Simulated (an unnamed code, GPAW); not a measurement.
# Cutoff, mesh and smearing for Al2O3 (0001), 4 units

How do cutoff, mesh, smearing and the dipole layer change the work function of Al2O3 (0001), 4 units? Where a layer proves gapped, the work function hangs on where the smearing puts the Fermi level, and the band edges take its place.

Main program and level: GPAW 26.7.0 and the unnamed code; unnamed-code plane waves; layer without images along its normal, relaxation of atoms and in-plane cell; PAW set soft_1, in the first sound run; inputs show where later runs differ.

Most raw output is cut from this account.

### 1. The starting structure

The cell holds 20 atoms: 8 Al and 12 O. Cell: a = 4.759 Å, b = 4.759 Å, c = 26.175 Å, α = 90.0°, β = 90.0°, γ = 120.0°. It derives from Al2O3 (corundum Al2O3). Vacuum lies along c.

### 2. Relaxation

Forces are removed first; all later runs use this geometry.

input.yaml reads:

```yaml
crystal:
  lattice:
    - [4.759, 0.0, 0.0]
    - [-2.3795, 4.1214149, 0.0]
    - [0.0, 0.0, 26.17504]
  atoms:
    - { symbol: Al, position: [0.66666667, 0.33333333, 0.3438390161] }
    - { symbol: O, position: [0.306, 0.0, 0.3759314217] }
    - { symbol: O, position: [0.0, 0.306, 0.3759314217] }
    - { symbol: O, position: [0.694, 0.694, 0.3759314217] }
    - { symbol: Al, position: [0.33333333, 0.66666667, 0.4080238273] }
    - { symbol: Al, position: [0.0, 0.0, 0.4265514016] }
    - { symbol: O, position: [0.02733333, 0.66666667, 0.4586438072] }
    - { symbol: O, position: [0.33333333, 0.36066667, 0.4586438072] }
    - { symbol: O, position: [0.63933333, 0.97266667, 0.4586438072] }
    - { symbol: Al, position: [0.66666667, 0.33333333, 0.4907362128] }
    - { symbol: Al, position: [0.33333333, 0.66666667, 0.5092637872] }
    - { symbol: O, position: [0.97266667, 0.33333333, 0.5413561928] }
    - { symbol: O, position: [0.66666667, 0.63933333, 0.5413561928] }
    - { symbol: O, position: [0.36066667, 0.02733333, 0.5413561928] }
    - { symbol: Al, position: [0.0, 0.0, 0.5734485984] }
    - { symbol: Al, position: [0.66666667, 0.33333333, 0.5919761727] }
    - { symbol: O, position: [0.694, 0.0, 0.6240685783] }
    - { symbol: O, position: [0.0, 0.694, 0.6240685783] }
    - { symbol: O, position: [0.306, 0.306, 0.6240685783] }
    - { symbol: Al, position: [0.33333333, 0.66666667, 0.6561609839] }
  periodic: [true, true, false]
kpoints:
  mp_grid: { grid: [9, 9, 1] }
hamiltonian:
  xc: pbe
  pseudopotentials: { kind: paw, paw: { folder: soft_1 } }
scf:
  occupations: { method: fermi_dirac, width: 0.05 }
relax:
  f_tol: 0.01
  max_steps: 90
  cell: {}
```

Started as:

```sh
> dft run input.yaml --threads 4 --pin off --max-ram 8192MiB --backend cpu --events-out ev --progress --plain --runs-dir out
```

Wall time 3.9 min (4 threads of Arm Neoverse V1, shared host); peak memory 1.9 GiB; 15 min of CPU time.

Relaxation path:

| step | energy less that of the first step (eV) | largest force component (eV/Å) | volume (Å³) |
| --- | --- | --- | --- |
| 1 | 0.0000 | 6.4426 | 787.50 |
| 2 | -2.5400 | 4.4891 | 800.97 |
| 3 | -4.1563 | 1.9642 | 806.09 |
| 4 | -4.7324 | 0.7301 | 819.92 |
| 5 | -4.6438 | 1.7009 | 834.38 |
| 6 | -4.8832 | 0.3245 | 825.55 |
| 7 | -4.9121 | 0.1141 | 827.61 |
| 8 | -4.9186 | 0.0975 | 832.94 |
| 9 | -4.9219 | 0.0121 | 831.51 |
| 10 | -4.9218 | 0.0023 | 831.66 |
| 11* | -4.9654 | 0.0029 | 831.66 |
| 12 | -4.9647 | 0.0255 | 833.58 |
| 13 | -4.9649 | 0.0102 | 833.33 |
| 14 | -4.9650 | 0.0020 | 833.28 |
| 15* | -4.9659 | 0.0020 | 833.28 |

Relaxation steps marked * repeat the geometry before them on a plane-wave basis chosen anew for their cell, so energy and pressure can jump there. Relaxation step 5 was tried and not accepted.

The run keeps the 6 symmetry operations that it works with, so distortions that break them were not tested.

| cell as run | before | after | change |
| --- | --- | --- | --- |
| a (Å) | 4.759 | 4.895 | +2.9 % |
| b (Å) | 4.759 | 4.895 | +2.9 % |

The atoms that moved most (Å, along periodic axes as changes of fractional coordinates times the final cell, across vacuum about the mean position):

| atom | dx | dy | dz | length |
| --- | --- | --- | --- | --- |
| Al1 | 0.000 | 0.000 | 0.816 | 0.816 |
| Al20 | 0.000 | 0.000 | -0.816 | 0.816 |
| Al6 | 0.000 | 0.000 | -0.197 | 0.197 |
| Al15 | 0.000 | 0.000 | 0.197 | 0.197 |
| O4 | -0.071 | -0.019 | 0.002 | 0.074 |
| O19 | 0.071 | 0.019 | -0.002 | 0.074 |
| O2 | 0.052 | -0.052 | 0.002 | 0.074 |
| O18 | -0.019 | -0.071 | -0.002 | 0.074 |

This step gave:

```
free energy         : -11135.6787 eV
gap by band count   : 4.750 eV
symmetry operations : 6
```

The relaxation lowered the energy of the cell by 4.97 eV.

### 3. Plane waves, PBE

With the geometry fixed, the planar mean of the potential gives the vacuum level on each side.

This step: GPAW, PAW setups; slab in vacuum (GPAW 26.7.0).

The cell differs from the one that the last finished run ended in (c 40.150 → 24.543 Å).

run.py reads:

```python
import json
import numpy as np
from ase import Atoms
from gpaw import GPAW, PW

slab = Atoms(
    ['Al', 'O', 'O', 'O', 'Al', 'Al', 'O', 'O', 'O', 'Al', 'Al', 'O', 'O', 'O', 'Al', 'Al', 'O', 'O', 'O', 'Al'],
    positions=[
        [2.44770, 1.41318, 9.00000],
        [1.55019, -0.05173, 9.02565],
        [-0.73030, 1.36837, 9.02565],
        [1.62780, 2.92289, 9.02565],
        [-0.00000, 2.82636, 9.84807],
        [-0.00000, 0.00000, 10.15221],
        [-1.52325, 2.80716, 11.16404],
        [0.77824, 1.51678, 11.16404],
        [0.74500, 4.15512, 11.16404],
        [2.44770, 1.41318, 12.07789],
        [-0.00000, 2.82636, 12.46475],
        [3.97094, 1.43237, 13.37860],
        [1.66945, 2.72275, 13.37860],
        [1.70269, 0.08441, 13.37860],
        [-0.00000, 0.00000, 14.39044],
        [2.44770, 1.41318, 14.69458],
        [3.34520, 0.05173, 15.51699],
        [-1.71740, 2.87116, 15.51699],
        [0.81990, 1.31664, 15.51699],
        [-0.00000, 2.82636, 15.54264]],
    cell=[[4.89539, 0.0, -0.0], [-2.4477, 4.23953, -0.0], [-0.0, -0.0, 24.5426]],
    pbc=[True, True, False])

slab.calc = GPAW(mode=PW(500), xc='PBE', kpts={'size': (9, 9, 1), 'gamma': True},
                 occupations={'name': 'fermi-dirac', 'width': 0.05}, nbands='200%',
                 convergence={'density': 1e-05}, maxiter=200,
                 poissonsolver={'dipolelayer': 'xy'},
                 symmetry={'tolerance': 1e-3}, txt='slab.txt')
result = {}
energy = slab.get_potential_energy()
fermi = slab.calc.get_fermi_level()
v = slab.calc.get_electrostatic_potential().mean((0, 1)) - fermi
n = slab.calc.get_pseudo_density().mean((0, 1))
L = slab.cell[2, 2]
z = np.arange(len(v)) * L / len(v)
low, high = slab.positions[:, 2].min(), slab.positions[:, 2].max()
below, above = np.interp([low - 6.8, high + 6.8], z, v)
slopes = [np.interp(x, z, np.gradient(v, z)) for x in (low - 6.8, high + 6.8)]
eps = np.array([[slab.calc.get_eigenvalues(k, s) for k in range(len(slab.calc.get_ibz_k_points()))]
                for s in range(slab.calc.get_number_of_spins())]) - fermi
top, bottom = eps[eps < 0].max(), eps[eps > 0].min()
dipole = slab.get_dipole_moment()[2]
print(f'energy {energy:.4f} eV, Fermi level {fermi:.4f} eV, dipole {dipole:.5f} e A')
print(f'potential 6.8 A off the faces, from the Fermi level: lower {below:.4f} eV, upper {above:.4f} eV')
print(f'slope of the potential there: lower {slopes[0]:.5f}, upper {slopes[1]:.5f} eV/A')
print(f'nearest levels on the mesh: {top:.4f} and {bottom:.4f} eV')
print('magnetic moment', round(slab.get_magnetic_moment(), 3))
result.update(energy=energy, fermi=fermi, dipole=dipole, below=below, above=above, slopes=slopes, edges=[top, bottom],
              z=z.tolist(), v=v.tolist(), n=n.tolist(), positions=slab.positions.tolist(),
              forces=slab.get_forces(apply_constraint=False).tolist(), moments=slab.get_magnetic_moments().tolist())
json.dump(result, open('result.json', 'w'))
```

Started as:

```sh
> OMP_NUM_THREADS=1 OPENBLAS_NUM_THREADS=1 python run.py
```

This step gave:

```yaml
dipole_along_the_normal: 0.001944 e·Å
levels_nearest_the_fermi_level_on_the_mesh: -1.324, 3.406 eV from the Fermi level
upper_work_function: 5.502 eV
lower_work_function: 5.520 eV
upper_ionisation_energy: 6.826 eV
```

The electrostatic potential energy of an electron (without an applied field's), less the Fermi level, planar mean oscillates, so the rows of the table below give means over windows of 1.05 Å about each position, cut where the curve ends. Its maxima inside the range that stand out by 2 % of the span (Å: eV): 10.6: -3.68, 11.7: -4.00, 12.8: -4.01, 13.9: -3.69. Its minima: 9.0: -17.3, 11.1: -12.0, 12.3: -7.05, 13.4: -12.0, 15.5: -17.3.

Table of electrostatic potential energy of an electron (without an applied field's), less the Fermi level, planar mean by z; means over each step:

z (Å), electrostatic potential energy of an electron (without an applied field's), less the Fermi level, planar mean (eV) and a bar from the least value:
```
     0.53        5.5 ##############################
     1.58        5.5 ##############################
     2.63        5.5 ##############################
     3.68        5.5 ##############################
     4.73        5.5 ##############################
     5.78        5.5 ##############################
     6.83        5.5 ##############################
     7.88        4.2 ############################
     8.93      -10.3 ###
     9.98       -8.0 #######
    11.03       -7.5 ########
    12.08       -5.7 ###########
    13.13       -7.5 ########
    14.18       -6.3 ##########
    15.23      -12.2 
    16.28        0.8 ######################
    17.33        5.3 ##############################
    18.38        5.5 ##############################
    19.43        5.5 ##############################
    20.48        5.5 ##############################
    21.53        5.5 ##############################
    22.58        5.5 ##############################
    23.63        5.5 ##############################
```

The pseudo valence density, planar mean oscillates, so the rows of the table below give means over windows of 2.11 Å about each position, cut where the curve ends. Its maxima inside the range that stand out by 2 % of the span (Å: e/Å³): 9.0: 1.10, 11.1: 1.09, 13.4: 1.09, 15.5: 1.10. Its minima: 10.2: 0.173, 12.3: 0.138, 14.4: 0.173.

Pseudo valence density, planar mean against z; means over each step:

| z (Å) | pseudo valence density, planar mean (e/Å³) |
| --- | --- |
| 5.28 | 5.0e-5 |
| 7.39 | 0.0487 |
| 9.50 | 0.551 |
| 11.61 | 0.531 |
| 13.72 | 0.547 |
| 15.83 | 0.511 |
| 17.94 | 0.00350 |
| 20.05 | 6.0e-6 |

Force by atom:

| atom | x (eV/Å) | y (eV/Å) | z (eV/Å) | size |
| --- | --- | --- | --- | --- |
| Al1 | 0.000 | 0.000 | -0.032 | 0.032 |
| O2 | -0.167 | -0.129 | -0.104 | 0.236 |
| O3 | 0.196 | -0.080 | -0.104 | 0.236 |
| O4 | -0.029 | 0.210 | -0.104 | 0.236 |
| Al5 | 0.000 | 0.000 | 0.076 | 0.076 |
| Al6 | 0.000 | 0.000 | 0.058 | 0.058 |
| O7 | 0.049 | 0.021 | -0.077 | 0.094 |
| O8 | -0.042 | 0.032 | -0.077 | 0.094 |
| O9 | -0.007 | -0.053 | -0.077 | 0.094 |
| Al10 | 0.000 | 0.000 | 0.010 | 0.010 |
| Al11 | 0.000 | 0.000 | -0.010 | 0.010 |
| O12 | -0.049 | -0.021 | 0.077 | 0.094 |
| O13 | 0.042 | -0.032 | 0.077 | 0.094 |
| O14 | 0.007 | 0.053 | 0.077 | 0.094 |
| Al15 | 0.000 | 0.000 | -0.058 | 0.058 |
| Al16 | 0.000 | 0.000 | -0.076 | 0.076 |
| O17 | 0.167 | 0.129 | 0.104 | 0.236 |
| O18 | -0.196 | 0.080 | 0.104 | 0.236 |
| O19 | 0.029 | -0.210 | 0.104 | 0.236 |
| Al20 | 0.000 | 0.000 | 0.032 | 0.032 |

The layer is gapped, so the Fermi level lies somewhere inside the gap, set by smearing and numerics, and these work functions are no property of the material; the band edges below the vacuum level are. The potential is flat to 0.001 eV/Å where it is read, so the vacuum is wide enough. The geometry is the other program's minimum; here the largest force on a free atom is 0.24 eV/Å.

### 4. Cutoff 200

The cutoff limits how sharply the smooth valence waves can vary, which tells mostly near the atoms.

Changes to run.py since step 3:

```diff
@@ -31,3 +31,3 @@
 
-slab.calc = GPAW(mode=PW(500), xc='PBE', kpts={'size': (9, 9, 1), 'gamma': True},
+slab.calc = GPAW(mode=PW(200), xc='PBE', kpts={'size': (9, 9, 1), 'gamma': True},
                  occupations={'name': 'fermi-dirac', 'width': 0.05}, nbands='200%',
```

The run finished. A setting was moved off its sound value on purpose, so it serves as a test and not as the result.

The fault put into the input: a cutoff under that of the base run: the energy of the cell lies 275 eV from the base value, and the gap on the mesh is 2.29 eV against 4.73, and the vacuum potential tilts (ecut = 200).

### 5. Cutoff 300

Changes to run.py since step 4:

```diff
@@ -31,3 +31,3 @@
 
-slab.calc = GPAW(mode=PW(200), xc='PBE', kpts={'size': (9, 9, 1), 'gamma': True},
+slab.calc = GPAW(mode=PW(300), xc='PBE', kpts={'size': (9, 9, 1), 'gamma': True},
                  occupations={'name': 'fermi-dirac', 'width': 0.05}, nbands='200%',
```

The run finished. A setting was moved off its sound value on purpose, so it serves as a test and not as the result.

The fault put into the input: a cutoff under that of the base run: the energy of the cell lies 81 eV from the base value, and the gap on the mesh is 4.06 eV against 4.73 (ecut = 300).

The two runs compared:

| quantity | this run | sound run | difference |
| --- | --- | --- | --- |
| upper work function (eV) | 3.9290 | 5.5024 | -1.57 |
| lower work function (eV) | 3.9464 | 5.5195 | -1.57 |
| upper ionisation energy (eV) | 6.7269 | 6.8260 | -0.0991 |

The two runs differ clearly in the upper work function: 3.93 eV against 5.50 eV.

### 6. Cutoff 700: ecut = 700

Changes to run.py since step 5:

```diff
@@ -31,3 +31,3 @@
 
-slab.calc = GPAW(mode=PW(300), xc='PBE', kpts={'size': (9, 9, 1), 'gamma': True},
+slab.calc = GPAW(mode=PW(700), xc='PBE', kpts={'size': (9, 9, 1), 'gamma': True},
                  occupations={'name': 'fermi-dirac', 'width': 0.05}, nbands='200%',
```

This step gave:

```
dipole along the normal                    : 0.001941 e·Å
levels nearest the Fermi level on the mesh : -1.337, 3.430 eV from the Fermi level
upper work function                        : 5.492 eV
lower work function                        : 5.509 eV
upper ionisation energy                    : 6.829 eV
```

The electrostatic potential energy of an electron (without an applied field's), less the Fermi level, planar mean oscillates, so the rows of the table below give means over windows of 1.06 Å about each position, cut where the curve ends. Its maxima inside the range that stand out by 2 % of the span (Å: eV): 10.6: -3.68, 11.7: -4.00, 12.8: -4.00, 13.9: -3.68. Its minima: 9.1: -17.4, 11.1: -12.0, 12.3: -7.04, 13.4: -12.0, 15.5: -17.4.

Table of electrostatic potential energy of an electron (without an applied field's), less the Fermi level, planar mean by z; means over each step:

| z (Å) | electrostatic potential energy of an electron (without an applied field's), less the Fermi level, planar mean (eV) |
| --- | --- |
| 0.53 | 5.51 |
| 1.59 | 5.51 |
| 2.65 | 5.51 |
| 3.71 | 5.51 |
| 4.77 | 5.51 |
| 5.83 | 5.50 |
| 6.89 | 5.45 |
| 7.95 | 3.85 |
| 9.01 | -11.0 |
| 10.07 | -7.47 |
| 11.13 | -7.51 |
| 12.19 | -5.72 |
| 13.25 | -7.54 |
| 14.31 | -6.75 |
| 15.37 | -12.0 |
| 16.43 | 2.63 |
| 17.49 | 5.40 |
| 18.55 | 5.49 |
| 19.61 | 5.49 |
| 20.67 | 5.49 |
| 21.73 | 5.49 |
| 22.79 | 5.49 |
| 23.85 | 5.49 |

The pseudo valence density, planar mean oscillates, so the rows of the table below give means over windows of 2.13 Å about each position, cut where the curve ends. Its maxima inside the range that stand out by 2 % of the span (Å: e/Å³): 9.0: 1.10, 11.1: 1.09, 13.4: 1.09, 15.5: 1.10. Its minima: 10.1: 0.171, 12.3: 0.138, 14.4: 0.171.

The pseudo valence density, planar mean by z; means over each step:

z (Å), pseudo valence density, planar mean (e/Å³) and a bar:
```
     5.32       0.00 
     7.46       0.06 ###
     9.58       0.55 ##############################
    11.71       0.52 #############################
    13.84       0.55 ##############################
    15.97       0.48 ##########################
    18.11       0.00 
    20.23       0.00
```

Force by atom:

| atom | x (eV/Å) | y (eV/Å) | z (eV/Å) | size |
| --- | --- | --- | --- | --- |
| Al1 | 0.000 | 0.000 | -0.028 | 0.028 |
| O2 | -0.124 | -0.108 | -0.103 | 0.194 |
| O3 | 0.155 | -0.054 | -0.103 | 0.194 |
| O4 | -0.031 | 0.161 | -0.103 | 0.194 |
| Al5 | 0.000 | 0.000 | 0.068 | 0.068 |
| Al6 | 0.000 | 0.000 | 0.054 | 0.054 |
| O7 | -0.013 | 0.019 | -0.013 | 0.026 |
| O8 | -0.010 | -0.021 | -0.013 | 0.026 |
| O9 | 0.023 | 0.002 | -0.013 | 0.026 |
| Al10 | 0.000 | 0.000 | 0.009 | 0.009 |
| Al11 | 0.000 | 0.000 | -0.009 | 0.009 |
| O12 | 0.013 | -0.019 | 0.013 | 0.026 |
| O13 | 0.010 | 0.021 | 0.013 | 0.026 |
| O14 | -0.023 | -0.002 | 0.013 | 0.026 |
| Al15 | 0.000 | 0.000 | -0.054 | 0.054 |
| Al16 | 0.000 | 0.000 | -0.068 | 0.068 |
| O17 | 0.124 | 0.108 | 0.103 | 0.194 |
| O18 | -0.155 | 0.054 | 0.103 | 0.194 |
| O19 | 0.031 | -0.161 | 0.103 | 0.194 |
| Al20 | 0.000 | 0.000 | 0.028 | 0.028 |

The highest filled level lies 1.34 eV under the Fermi level, so the ionisation energy from the upper face is 5.492 + 1.34 = 6.829 eV, against 6.826 eV in the base run.

### 7. K mesh 3×3

The mesh in the plane samples the bands: a metal's Fermi level needs it dense, and band edges must lie on it.

Changes to run.py since step 6:

```diff
@@ -31,3 +31,3 @@
 
-slab.calc = GPAW(mode=PW(700), xc='PBE', kpts={'size': (9, 9, 1), 'gamma': True},
+slab.calc = GPAW(mode=PW(500), xc='PBE', kpts={'size': (3, 3, 1), 'gamma': True},
                  occupations={'name': 'fermi-dirac', 'width': 0.05}, nbands='200%',
```

The run finished with changed settings (kpts = [3, 3]); it serves as a test.

Side by side:

| quantity | this run | sound run | difference |
| --- | --- | --- | --- |
| upper work function (eV) | 5.5164 | 5.5024 | 0.0140 |
| lower work function (eV) | 5.5335 | 5.5195 | 0.0140 |
| upper ionisation energy (eV) | 6.8250 | 6.8260 | -1.0e-3 |

### 8. K mesh 5×5

Changes to run.py since step 7:

```diff
@@ -31,3 +31,3 @@
 
-slab.calc = GPAW(mode=PW(500), xc='PBE', kpts={'size': (3, 3, 1), 'gamma': True},
+slab.calc = GPAW(mode=PW(500), xc='PBE', kpts={'size': (5, 5, 1), 'gamma': True},
                  occupations={'name': 'fermi-dirac', 'width': 0.05}, nbands='200%',
```

The run finished with changed settings (kpts = [5, 5]); it serves as a test.

Side by side:

| quantity | this run | sound run | difference |
| --- | --- | --- | --- |
| upper work function (eV) | 5.5069 | 5.5024 | 0.00444 |
| lower work function (eV) | 5.5240 | 5.5195 | 0.00444 |
| upper ionisation energy (eV) | 6.8274 | 6.8260 | 0.00136 |

### 9. K mesh 14×14: kpts = [14, 14]

Changes to run.py since step 8:

```diff
@@ -31,3 +31,3 @@
 
-slab.calc = GPAW(mode=PW(500), xc='PBE', kpts={'size': (5, 5, 1), 'gamma': True},
+slab.calc = GPAW(mode=PW(500), xc='PBE', kpts={'size': (14, 14, 1), 'gamma': True},
                  occupations={'name': 'fermi-dirac', 'width': 0.05}, nbands='200%',
```

This step gave:

```
dipole along the normal                    : 0.001944 e·Å
levels nearest the Fermi level on the mesh : -1.324, 3.405 eV from the Fermi level
upper work function                        : 5.502 eV
lower work function                        : 5.519 eV
upper ionisation energy                    : 6.826 eV
```

The electrostatic potential energy of an electron (without an applied field's), less the Fermi level, planar mean oscillates, so the rows of the table below give means over windows of 1.05 Å about each position, cut where the curve ends. Its maxima inside the range that stand out by 2 % of the span (Å: eV): 10.6: -3.68, 11.7: -4.00, 12.8: -4.01, 13.9: -3.69. Its minima: 9.0: -17.3, 11.1: -12.0, 12.3: -7.05, 13.4: -12.0, 15.5: -17.3.

Electrostatic potential energy of an electron (without an applied field's), less the Fermi level, planar mean against z; means over each step:

| z (Å) | electrostatic potential energy of an electron (without an applied field's), less the Fermi level, planar mean (eV) |
| --- | --- |
| 0.53 | 5.52 |
| 1.58 | 5.52 |
| 2.63 | 5.52 |
| 3.68 | 5.52 |
| 4.73 | 5.52 |
| 5.78 | 5.51 |
| 6.83 | 5.47 |
| 7.88 | 4.22 |
| 8.93 | -10.3 |
| 9.98 | -7.97 |
| 11.03 | -7.50 |
| 12.08 | -5.70 |
| 13.13 | -7.49 |
| 14.18 | -6.33 |
| 15.23 | -12.2 |
| 16.28 | 0.785 |
| 17.33 | 5.34 |
| 18.38 | 5.49 |
| 19.43 | 5.50 |
| 20.48 | 5.50 |
| 21.53 | 5.50 |
| 22.58 | 5.50 |
| 23.63 | 5.50 |

The highest filled level lies 1.32 eV under the Fermi level, so the ionisation energy from the upper face is 5.502 + 1.32 = 6.826 eV, against 6.826 eV in the base run.

(Continued in part 2 of 2.)

[Logs are printed without paths, hosts, clocks, repeated set-up lines and the standing remarks that a program may print on its own settings, such as how far it seeks lower states.]

[Hosts, paths, dates, database ids (printed as entryN), source tags and the programs' standing remarks are cut or masked in the printed files.]
